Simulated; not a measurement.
## CO on Ag(111): change of the work function

How does CO on the fcc site change the work function of Ag(111) as the layer fills?

Method: plane-wave DFT, PBEsol, built-in PAW, in the first sound run; inputs show where later runs differ.

### 1. The starting structure

The cell holds 4 atoms: 4 Ag. Cell: a = 2.892 Å, b = 2.892 Å, c = 25.084 Å, α = 90.0°, β = 90.0°, γ = 60.0°. Vacuum lies along c.

### 2. The clean slab

The bare slab comes first, as the zero from which every change is counted. The two lowest layers are held at bulk places and the upper ones relax. The dipole correction removes the false field that a one-sided slab makes across the periodic vacuum, so each face gets a flat vacuum level of its own.

input.yaml reads:

```yaml
crystal:
  lattice:
    - [2.8920667351, 0.0, 0.0]
    - [1.4460333675, 2.504603262, 0.0]
    - [0.0, 0.0, 25.084087803]
  atoms:
    - { symbol: Ag, position: [0.0, 0.0, 0.3587931947] }
    - { symbol: Ag, position: [0.3333333333, 0.3333333333, 0.4529310649] }
    - { symbol: Ag, position: [0.6666666667, 0.6666666667, 0.5470689351] }
    - { symbol: Ag, position: [0.0, 0.0, 0.6412068053] }
kpoints:
  mp_grid: { grid: [12, 12, 1] }
hamiltonian:
  xc: pbesol
scf:
  occupations: { method: fermi_dirac, width: 0.1 }
  convergence: { dr2_threshold: 1.0e-08 }
efield:
  axis: 3
  dipole_correction: true
  ramp_position: 0.97
  ramp_width: 0.06
relax:
  f_tol: 0.02
  max_steps: 60
  constraints: [{ sites: [0, 1] }]
output:
  write_potential: true
  write_density: true
  volumetric_format: npy
```

Command:

```sh
dft run input.yaml --threads 4 --pin off --max-ram 12288MiB --backend cpu --events-out ev --progress --plain --runs-dir out
```

Numbers of over 12 decimals in the logs are rounded to 6 here.

Output:

```text
Engine: dft, aarch64-unknown-linux-gnu
Pseudopotentials: kind: paw
Pseudopotential: Ag, paw, valence charge 19, recommended cutoff 420 eV (normal), Ag.paw
Functional definition: PBEsol
  exchange = pbesol_x
  correlation = pbesol_c
Crystal: 4 atoms, lattice volume = 181.696 Å³
Basis set: ecut = 420 eV, 3551 PW (Γ), exchange–correlation on 40×40×360 points (8 copies of the dense FFT grid, shifted against one another)
Bands: 46, of which v1, the nominal top of the filled ones, is band 38 counted from 1 (37 counted from 0)
Symmetry: 6 space group operations
k-points: 19 of 144 (time reversal used)
Non-local potential: Ag, projectors of the file, l = 0: 3, l = 1: 2, l = 2: 2, l = 3: 1
PAW form: soft (Blöchl's): semilocal exchange-correlation on the pseudo side does not see the compensation charge
PAW frozen core: Ag, regenerated for the run's functional, and the local potential with it (the file was generated under x = pbe(κ = 0.804, μ = 0.219515), c = pbe(β = 0.066725))
PAW one-centre angular grid: Ag, 590 points (default); XC on 64 Gauss nodes
Initial density: superposition of atomic densities (neutral atoms: chi_scale 0, normalization atom), corrected by the library's trained network
Initial wavefunctions: pseudopotential atomic-orbital guess
Functional: x = pbesol(κ = 0.804, μ = 0.123457), c = pbesol(β = 0.046)
SCF iter   1: F=—  HF=-30088.083621 eV  |F-HF|=—  |Δ(HF+E_count)|=         —  Δρ=5.38e-3  dr2=7.93e-2  ethr=1.77e-3  p=0.000 e·Å  D=4.57e-14 V/Å  ΔV_dip=-0.00 eV  dr2_dipole=6.04e-10  V_vac-E_F(+/−)=4.56/4.56 eV  ⟨swp⟩=8.0  Hψ=3713  notcnv=0  defer=14
efield: sawtooth ramp at fractional position 0.9700 (set: `efield.ramp_position`, or a place that a band, a saddle search or an elastic batch's reference lends), width 0.0600; the density the first Hamiltonian is built on has a dipole p = 0.000 e·Å; the dipole correction subtracts the counter field D = 4.57e-14 V/Å, which shifts the + side's vacuum level by -0.00 eV against the − side's; the planar-averaged density in the ramp window peaks in size at 3.3e-6 e/Å³
preconditioner: auto → LDOS  [metal: Δε(μ)=0.047 eV  Ē_g=9.280 eV  σ=0.100 eV  W_gap=0.12  n_scr=18 (ndim 8)  ℏωp=18.3 eV  f_vac=0.583  D(μ)=0.86/eV (n_scr^D=6)  β→1.0]
SCF iter   2: F=—  HF=-30088.103174 eV  |F-HF|=—  |Δ(HF+E_count)|=   1.96e-2  Δρ=8.55e-3  dr2=1.11e-1  ethr=1.04e-4  p=-0.000 e·Å  D=-3.29e-6 V/Å  ΔV_dip=0.00 eV  dr2_dipole=1.10e-8  V_vac-E_F(+/−)=4.61/4.61 eV  ⟨swp⟩=2.1  Hψ=1868  notcnv=0  defer=33
SCF iter   3: F=—  HF=-30088.071183 eV  |F-HF|=—  |Δ(HF+E_count)|=   3.20e-2  Δρ=1.43e-3  dr2=4.03e-3  ethr=1.04e-4  p=-0.000 e·Å  D=-4.31e-6 V/Å  ΔV_dip=0.00 eV  dr2_dipole=3.90e-9  V_vac-E_F(+/−)=4.58/4.58 eV  ⟨swp⟩=2.0  Hψ=1563  notcnv=0  defer=33
SCF iter   4: F=—  HF=-30088.070184 eV  |F-HF|=—  |Δ(HF+E_count)|=   9.99e-4  Δρ=1.51e-4  dr2=7.19e-5  ethr=5.30e-6  p=-0.000 e·Å  D=-6.40e-7 V/Å  ΔV_dip=0.00 eV  dr2_dipole=1.37e-10  V_vac-E_F(+/−)=4.59/4.59 eV  ⟨swp⟩=2.6  Hψ=1568  notcnv=0  defer=33
SCF iter   5: F=—  HF=-30088.070160 eV  |F-HF|=—  |Δ(HF+E_count)|=   2.39e-5  Δρ=3.02e-5  dr2=1.47e-6  ethr=9.47e-8  p=-0.000 e·Å  D=-6.65e-8 V/Å  ΔV_dip=0.00 eV  dr2_dipole=2.25e-11  V_vac-E_F(+/−)=4.59/4.59 eV  ⟨swp⟩=2.2  Hψ=1359  notcnv=0  defer=33
SCF iter   6: F=—  HF=-30088.070197 eV  |F-HF|=—  |Δ(HF+E_count)|=   3.75e-5  Δρ=8.34e-6  dr2=8.78e-8  ethr=1.93e-9  p=0.000 e·Å  D=8.02e-8 V/Å  ΔV_dip=-0.00 eV  dr2_dipole=1.78e-15  V_vac-E_F(+/−)=4.59/4.59 eV  ⟨swp⟩=2.6  Hψ=1641  notcnv=0  defer=33
SCF iter   7: F=—  HF=-30088.070197 eV  |F-HF|=—  |Δ(HF+E_count)|=   6.54e-8  Δρ=5.25e-6  dr2=5.38e-8  ethr=1.32e-11  p=0.000 e·Å  D=5.75e-8 V/Å  ΔV_dip=-0.00 eV  dr2_dipole=4.84e-14  V_vac-E_F(+/−)=4.59/4.59 eV  ⟨swp⟩=9.8  Hψ=5894  notcnv=0
SCF iter   8: F=-30088.070197 eV  HF=-30088.070197 eV  |F-HF|=3.15e-9  |Δ(HF+E_count)|=   2.22e-9  Δρ=6.87e-7  dr2=8.08e-10  ethr=1.32e-11  p=0.000 e·Å  D=1.41e-8 V/Å  ΔV_dip=-0.00 eV  dr2_dipole=2.88e-14  V_vac-E_F(+/−)=4.59/4.59 eV  ⟨swp⟩=7.1  Hψ=5657  notcnv=0
SCF 1 converged in 8 iterations: F = -30088.070197 eV  dr2 = 8.08e-10
  greatest PAW one-centre occupation: 1.001 electrons in one spin orbital (limit 2), on the Ag atom at site 2 (counted from 0), in its partial waves of l = 0
relax step   1: F+E_penalty+E_count = -30088.07019748 eV  Δ(F+E_penalty+E_count) = +0.000e0 eV  max|allowed force component| = 1.887e-1 eV/Å  Δτ_max = 0.0000 Å  (8 SCF iters, accepted)
Initial density: handed on by an earlier stage of this run
Initial wavefunctions: those handed on with the density
iter 1 solved again at ethr=6.63e-5 eV; its pass at ethr=3.10e-3 eV (dr2=5.04e-2 eV) is discarded
SCF iter   1: F=—  HF=-30088.099696 eV  |F-HF|=—  |Δ(HF+E_count)|=         —  Δρ=5.51e-3  dr2=5.57e-2  ethr=6.63e-5  p=0.000 e·Å  D=1.51e-8 V/Å  ΔV_dip=-0.00 eV  dr2_dipole=5.48e-4  V_vac-E_F(+/−)=4.58/4.58 eV  ⟨swp⟩=1.9  Hψ=3654  notcnv=0  defer=25
efield: sawtooth ramp at fractional position 0.9700 (set: `efield.ramp_position`, or a place that a band, a saddle search or an elastic batch's reference lends), width 0.0600; the density the first Hamiltonian is built on has a dipole p = 0.000 e·Å; the dipole correction subtracts the counter field D = 1.51e-8 V/Å, which shifts the + side's vacuum level by -0.00 eV against the − side's; the planar-averaged density in the ramp window peaks in size at 5.2e-7 e/Å³
preconditioner: auto → LDOS  [metal: Δε(μ)=0.062 eV  Ē_g=9.407 eV  σ=0.100 eV  W_gap=0.15  n_scr=18 (ndim 8)  ℏωp=18.3 eV  f_vac=0.591  D(μ)=0.76/eV (n_scr^D=6)  β→1.0]
SCF iter   2: F=—  HF=-30088.102973 eV  |F-HF|=—  |Δ(HF+E_count)|=   3.28e-3  Δρ=6.07e-3  dr2=8.77e-2  ethr=6.63e-5  p=-0.004 e·Å  D=-3.92e-3 V/Å  ΔV_dip=0.10 eV  dr2_dipole=8.89e-4  V_vac-E_F(+/−)=4.70/4.60 eV  ⟨swp⟩=2.2  Hψ=1689  notcnv=0  defer=25
SCF iter   3: F=—  HF=-30088.081037 eV  |F-HF|=—  |Δ(HF+E_count)|=   2.19e-2  Δρ=1.10e-3  dr2=2.40e-3  ethr=6.63e-5  p=0.001 e·Å  D=1.10e-3 V/Å  ΔV_dip=-0.03 eV  dr2_dipole=2.70e-4  V_vac-E_F(+/−)=4.56/4.59 eV  ⟨swp⟩=2.0  Hψ=1632  notcnv=0  defer=25
SCF iter   4: F=—  HF=-30088.080687 eV  |F-HF|=—  |Δ(HF+E_count)|=   3.49e-4  Δρ=4.22e-4  dr2=4.73e-4  ethr=3.16e-6  p=0.001 e·Å  D=1.07e-3 V/Å  ΔV_dip=-0.03 eV  dr2_dipole=4.34e-5  V_vac-E_F(+/−)=4.56/4.59 eV  ⟨swp⟩=2.3  Hψ=1568  notcnv=0  defer=27
SCF iter   5: F=—  HF=-30088.080619 eV  |F-HF|=—  |Δ(HF+E_count)|=   6.82e-5  Δρ=1.07e-4  dr2=2.71e-5  ethr=6.23e-7  p=0.001 e·Å  D=1.23e-3 V/Å  ΔV_dip=-0.03 eV  dr2_dipole=4.51e-11  V_vac-E_F(+/−)=4.56/4.59 eV  ⟨swp⟩=2.2  Hψ=1257  notcnv=0  defer=27
SCF iter   6: F=—  HF=-30088.080635 eV  |F-HF|=—  |Δ(HF+E_count)|=   1.57e-5  Δρ=3.53e-5  dr2=2.53e-6  ethr=3.57e-8  p=0.001 e·Å  D=1.34e-3 V/Å  ΔV_dip=-0.03 eV  dr2_dipole=1.80e-7  V_vac-E_F(+/−)=4.56/4.59 eV  ⟨swp⟩=2.0  Hψ=1314  notcnv=0  defer=27
SCF iter   7: F=—  HF=-30088.080669 eV  |F-HF|=—  |Δ(HF+E_count)|=   3.41e-5  Δρ=9.12e-6  dr2=1.54e-7  ethr=3.33e-9  p=0.001 e·Å  D=1.40e-3 V/Å  ΔV_dip=-0.04 eV  dr2_dipole=1.49e-8  V_vac-E_F(+/−)=4.55/4.59 eV  ⟨swp⟩=2.1  Hψ=1492  notcnv=0  defer=30
SCF iter   8: F=—  HF=-30088.080669 eV  |F-HF|=—  |Δ(HF+E_count)|=   1.11e-7  Δρ=3.92e-6  dr2=3.06e-8  ethr=2.03e-10  p=0.001 e·Å  D=1.42e-3 V/Å  ΔV_dip=-0.04 eV  dr2_dipole=2.93e-11  V_vac-E_F(+/−)=4.55/4.59 eV  ⟨swp⟩=2.5  Hψ=1619  notcnv=0  defer=30
SCF iter   9: F=-30088.080669 eV  HF=-30088.080669 eV  |F-HF|=3.77e-9  |Δ(HF+E_count)|=   8.54e-9  Δρ=9.06e-7  dr2=1.56e-9  ethr=1.32e-11  p=0.001 e·Å  D=1.42e-3 V/Å  ΔV_dip=-0.04 eV  dr2_dipole=2.37e-10  V_vac-E_F(+/−)=4.55/4.59 eV  ⟨swp⟩=8.9  Hψ=5333  notcnv=0
SCF 2 converged in 9 iterations: F = -30088.080669 eV  dr2 = 1.56e-9
relax step   2: F+E_penalty+E_count = -30088.08066878 eV  Δ(F+E_penalty+E_count) = -1.047e-2 eV  max|allowed force component| = 9.018e-2 eV/Å  Δτ_max = 0.1947 Å  (9 SCF iters, accepted)
SCF iter   1: F=—  HF=-30088.086936 eV  |F-HF|=—  |Δ(HF+E_count)|=         —  Δρ=1.74e-3  dr2=5.06e-3  ethr=7.63e-5  p=0.001 e·Å  D=1.42e-3 V/Å  ΔV_dip=-0.04 eV  dr2_dipole=2.63e-5  V_vac-E_F(+/−)=4.56/4.59 eV  ⟨swp⟩=4.6  Hψ=2337  notcnv=0  defer=32
efield: sawtooth ramp at fractional position 0.9700 (set: `efield.ramp_position`, or a place that a band, a saddle search or an elastic batch's reference lends), width 0.0600; the density the first Hamiltonian is built on has a dipole p = 0.001 e·Å; the dipole correction subtracts the counter field D = 1.42e-3 V/Å, which shifts the + side's vacuum level by -0.04 eV against the − side's; the planar-averaged density in the ramp window peaks in size at 3.5e-7 e/Å³
preconditioner: auto → LDOS  [metal: Δε(μ)=0.179 eV  Ē_g=9.378 eV  σ=0.100 eV  W_gap=0.36  n_scr=18 (ndim 8)  ℏωp=18.3 eV  f_vac=0.589  D(μ)=0.82/eV (n_scr^D=6)  β→1.0]
SCF iter   2: F=—  HF=-30088.086574 eV  |F-HF|=—  |Δ(HF+E_count)|=   3.62e-4  Δρ=1.56e-3  dr2=8.16e-3  ethr=6.66e-6  p=0.003 e·Å  D=2.66e-3 V/Å  ΔV_dip=-0.07 eV  dr2_dipole=1.31e-3  V_vac-E_F(+/−)=4.52/4.59 eV  ⟨swp⟩=3.0  Hψ=1973  notcnv=0  defer=32
SCF iter   3: F=—  HF=-30088.084965 eV  |F-HF|=—  |Δ(HF+E_count)|=   1.61e-3  Δρ=3.86e-4  dr2=2.74e-4  ethr=6.66e-6  p=0.001 e·Å  D=6.93e-4 V/Å  ΔV_dip=-0.02 eV  dr2_dipole=1.92e-6  V_vac-E_F(+/−)=4.57/4.59 eV  ⟨swp⟩=2.0  Hψ=1432  notcnv=0  defer=32
SCF iter   4: F=—  HF=-30088.084938 eV  |F-HF|=—  |Δ(HF+E_count)|=   2.67e-5  Δρ=2.96e-4  dr2=1.87e-4  ethr=3.61e-7  p=0.001 e·Å  D=1.09e-3 V/Å  ΔV_dip=-0.03 eV  dr2_dipole=9.92e-6  V_vac-E_F(+/−)=4.56/4.59 eV  ⟨swp⟩=2.5  Hψ=1622  notcnv=0  defer=32
SCF iter   5: F=—  HF=-30088.084897 eV  |F-HF|=—  |Δ(HF+E_count)|=   4.10e-5  Δρ=6.31e-5  dr2=8.37e-6  ethr=2.46e-7  p=0.001 e·Å  D=1.03e-3 V/Å  ΔV_dip=-0.03 eV  dr2_dipole=1.27e-7  V_vac-E_F(+/−)=4.57/4.59 eV  ⟨swp⟩=2.0  Hψ=1182  notcnv=0  defer=32
SCF iter   6: F=—  HF=-30088.084960 eV  |F-HF|=—  |Δ(HF+E_count)|=   6.23e-5  Δρ=1.53e-5  dr2=4.19e-7  ethr=1.10e-8  p=0.001 e·Å  D=1.02e-3 V/Å  ΔV_dip=-0.03 eV  dr2_dipole=4.22e-10  V_vac-E_F(+/−)=4.57/4.59 eV  ⟨swp⟩=2.0  Hψ=1534  notcnv=0  defer=32
SCF iter   7: F=—  HF=-30088.084960 eV  |F-HF|=—  |Δ(HF+E_count)|=   8.27e-8  Δρ=2.80e-6  dr2=1.46e-8  ethr=5.51e-10  p=0.001 e·Å  D=1.01e-3 V/Å  ΔV_dip=-0.03 eV  dr2_dipole=9.14e-10  V_vac-E_F(+/−)=4.57/4.59 eV  ⟨swp⟩=2.0  Hψ=1371  notcnv=0  defer=32
SCF iter   8: F=-30088.084960 eV  HF=-30088.084960 eV  |F-HF|=1.66e-9  |Δ(HF+E_count)|=   7.24e-9  Δρ=9.50e-7  dr2=1.56e-9  ethr=1.32e-11  p=0.001 e·Å  D=1.02e-3 V/Å  ΔV_dip=-0.03 eV  dr2_dipole=5.14e-11  V_vac-E_F(+/−)=4.57/4.59 eV  ⟨swp⟩=9.0  Hψ=5438  notcnv=0
SCF 3 converged in 8 iterations: F = -30088.084960 eV  dr2 = 1.56e-9
relax step   3: F+E_penalty+E_count = -30088.08495956 eV  Δ(F+E_penalty+E_count) = -4.291e-3 eV  max|allowed force component| = 8.914e-3 eV/Å  Δτ_max = 0.0616 Å  (8 SCF iters, accepted)
NSCF: frozen V_eff on 19 k-points
the band table was solved once a step of the walk had ended and its energy, with any forces and stress, was formed, with the checks that follow a solve (4728 applications of the Hamiltonian). They found nothing against the state; the energy, forces and stress were not computed again (output.eigenvalues in the input reference)
SCF converged after 8 iterations
Free energy (F): -30088.084960 eV
Harris-Foulkes:  -30088.084960 eV  (|F-HF|=1.66e-9)
Internal energy: -30088.055917 eV  (E = F + TS)
E sigma→0 (E₀):  -30088.070438 eV
Entropy (-TS):   -0.029042 eV (-7.261 meV/atom)
Fermi energy:    3.620268 eV
Dipole field:    D = 0.001027 V/Å  (p = 0.001032 e·Å, saw-weighted, corrected)
Work function:   Φ+ = 4.5656 eV   Φ− = 4.5914 eV
Levels:          The Fermi level and band energies are counted from a zero that moves with the ramp; work functions are not
--- Per-component energies (eV) ---
  E_band       = -1969.965990
  E_kinetic    = 2108.663191
  E_local      = -132127.900497  (includes V_loc(G=0)·N_el)
  E_nonlocal   = 331.127526
  E_hartree    = 65149.985396
  E_xc         = -732.952935
  E_vxc        = -935.027730  (∫ρ·V_xc dr)
  E_paw        = -15339.325053  (= ΣΔE_a)
  E_vpaw       = -1646.802719  (= ΣTr[D̂ρ^β])
  E_aug_tail   = 0.001198  (compensation charges beyond the density's cutoff)
  E_efield     = 0.000001  (sawtooth field / dipole correction)
  E_vefield    = 0.004019  (∫n·V_field dr)
  E_ewald      = 50521.054301
  E_core_change = 1.290956  (= ΣΔE_core)
  E_smearing   = -0.029042  (= −TS)
  E_closure    = 0.000000  (closes the sum)
  Σ components = -30088.084960   (vs F -30088.084960, Δ=0.00e0)
--- Forces (eV/Å), atoms counted from 1 ---
  atom   1  Ag     0.00000000    -0.00000000     0.17771345
  atom   2  Ag    -0.00000000     0.00000000    -0.18644663
  atom   3  Ag     0.00000000    -0.00000000     0.00891449
  atom   4  Ag    -0.00000000     0.00000000    -0.00017980
  max |Σ_I F_I| component: 1.52e-6 eV/Å
--- Band table (eV; the first three rows and the last of 19) ---
  k-point 0: bands = [... 34 lower, 0.2490, 0.3742, 0.3742, 0.6800, 0.6800, 2.6629, 3.8843, 7.8647, ... 4 higher]
  k-point 1: bands = [... 34 lower, 0.2129, 0.2870, 0.3755, 0.6880, 0.9314, 2.9449, 4.2923, 8.0058, ... 4 higher]
  k-point 2: bands = [... 34 lower, 0.0787, 0.2969, 0.3773, 0.7077, 1.5010, 3.6261, 5.2857, 8.4264, ... 4 higher]
  k-point 18: bands = [... 34 lower, 0.6120, 0.6211, 6.8987, 7.0923, 7.1012, 7.8850, 7.8949, 8.3013, ... 4 higher]
--- Relaxed structure (3 steps of the walk, 3 accepted, 0 SCFs on fresh bases) ---
  F+E_penalty+E_count = -30088.08495956 eV   max|allowed force component| = 8.914e-3 eV/Å
  atoms:
    - { symbol: Ag, position: [0.0, 0.0, 0.3587931947] }
    - { symbol: Ag, position: [0.333333, 0.333333, 0.452931] }
    - { symbol: Ag, position: [0.666667, 0.666667, 0.544169] }
    - { symbol: Ag, position: [-4.389007914603527e-18, 1.9663566347609172e-18, 0.635901] }
```

It took 11 s on 4 threads of Arm Neoverse V1, shared host; peak memory 0.51 GiB; 43 s of CPU time.

The steps of the relaxation:

```csv
step,energy less that of the first step (eV),largest force component (eV/Å)
1,0.0000,0.1887
2,-0.0105,0.0902
3,-0.0148,0.0089
```

Forces are held to the 6 operations that the run works with; a distortion that breaks them can't arise in this run.

The atoms that moved most (Å):

```csv
atom,dx,dy,dz,length
Ag4,0.000,0.000,-0.133,0.133
Ag3,0.000,0.000,-0.073,0.073
```

Final coordinates:

```xyz
4
Lattice="2.8921 0.0000 0.0000 1.4460 2.5046 0.0000 0.0000 0.0000 25.0841" Properties=species:S:1:pos:R:3
Ag    0.0000    0.0000    9.0000
Ag    1.4460    0.8349   11.3614
Ag    2.8921    1.6697   13.6500
Ag    0.0000    0.0000   15.9510
```

Numbers from this step:

```
energy at zero smearing        : -30088.0704 eV
work function, upper face      : 4.566 eV
work function, lower face      : 4.591 eV
dipole along the normal        : 0.001032 e·Å
step between the vacuum levels : -0.02577 eV
```

Running mean over 2.361 Å of the planar mean; the ramp of the sawtooth is left out. Electron's electrostatic potential energy less the Fermi level against z:

```csv
z (Å),electron's electrostatic potential energy less the Fermi level (eV)
4,4.59
5,4.59
6,4.52
7,3.64
8,-2.11
9,-5.71
10,-5.87
11,-5.92
12,-6.24
13,-6.25
14,-6.08
15,-6.28
16,-5.73
17,-1.80
18,3.74
19,4.50
20,4.56
21,4.57
22,4.57
```

The relaxation took 3 steps and lowered the energy by 0.015 eV; the largest force on the free atoms ends at 0.0089 eV/Å.

The work function of the upper face is 4.57 eV.

(Part 1 of 5 ends here.)

[Logs are printed without paths, hosts, clocks, repeated set-up lines and the standing remarks that a program may print on its own settings, such as how far it seeks lower states.]

[Hosts, paths, dates, database ids (printed as entryN), source tags and the programs' standing remarks are cut or masked in the printed files.]

[Maps of the electrostatic potential energy from the program leave out the sawtooth potential of an applied field or a dipole correction, so their vacuum need not be flat; planar profiles and work functions include it.]
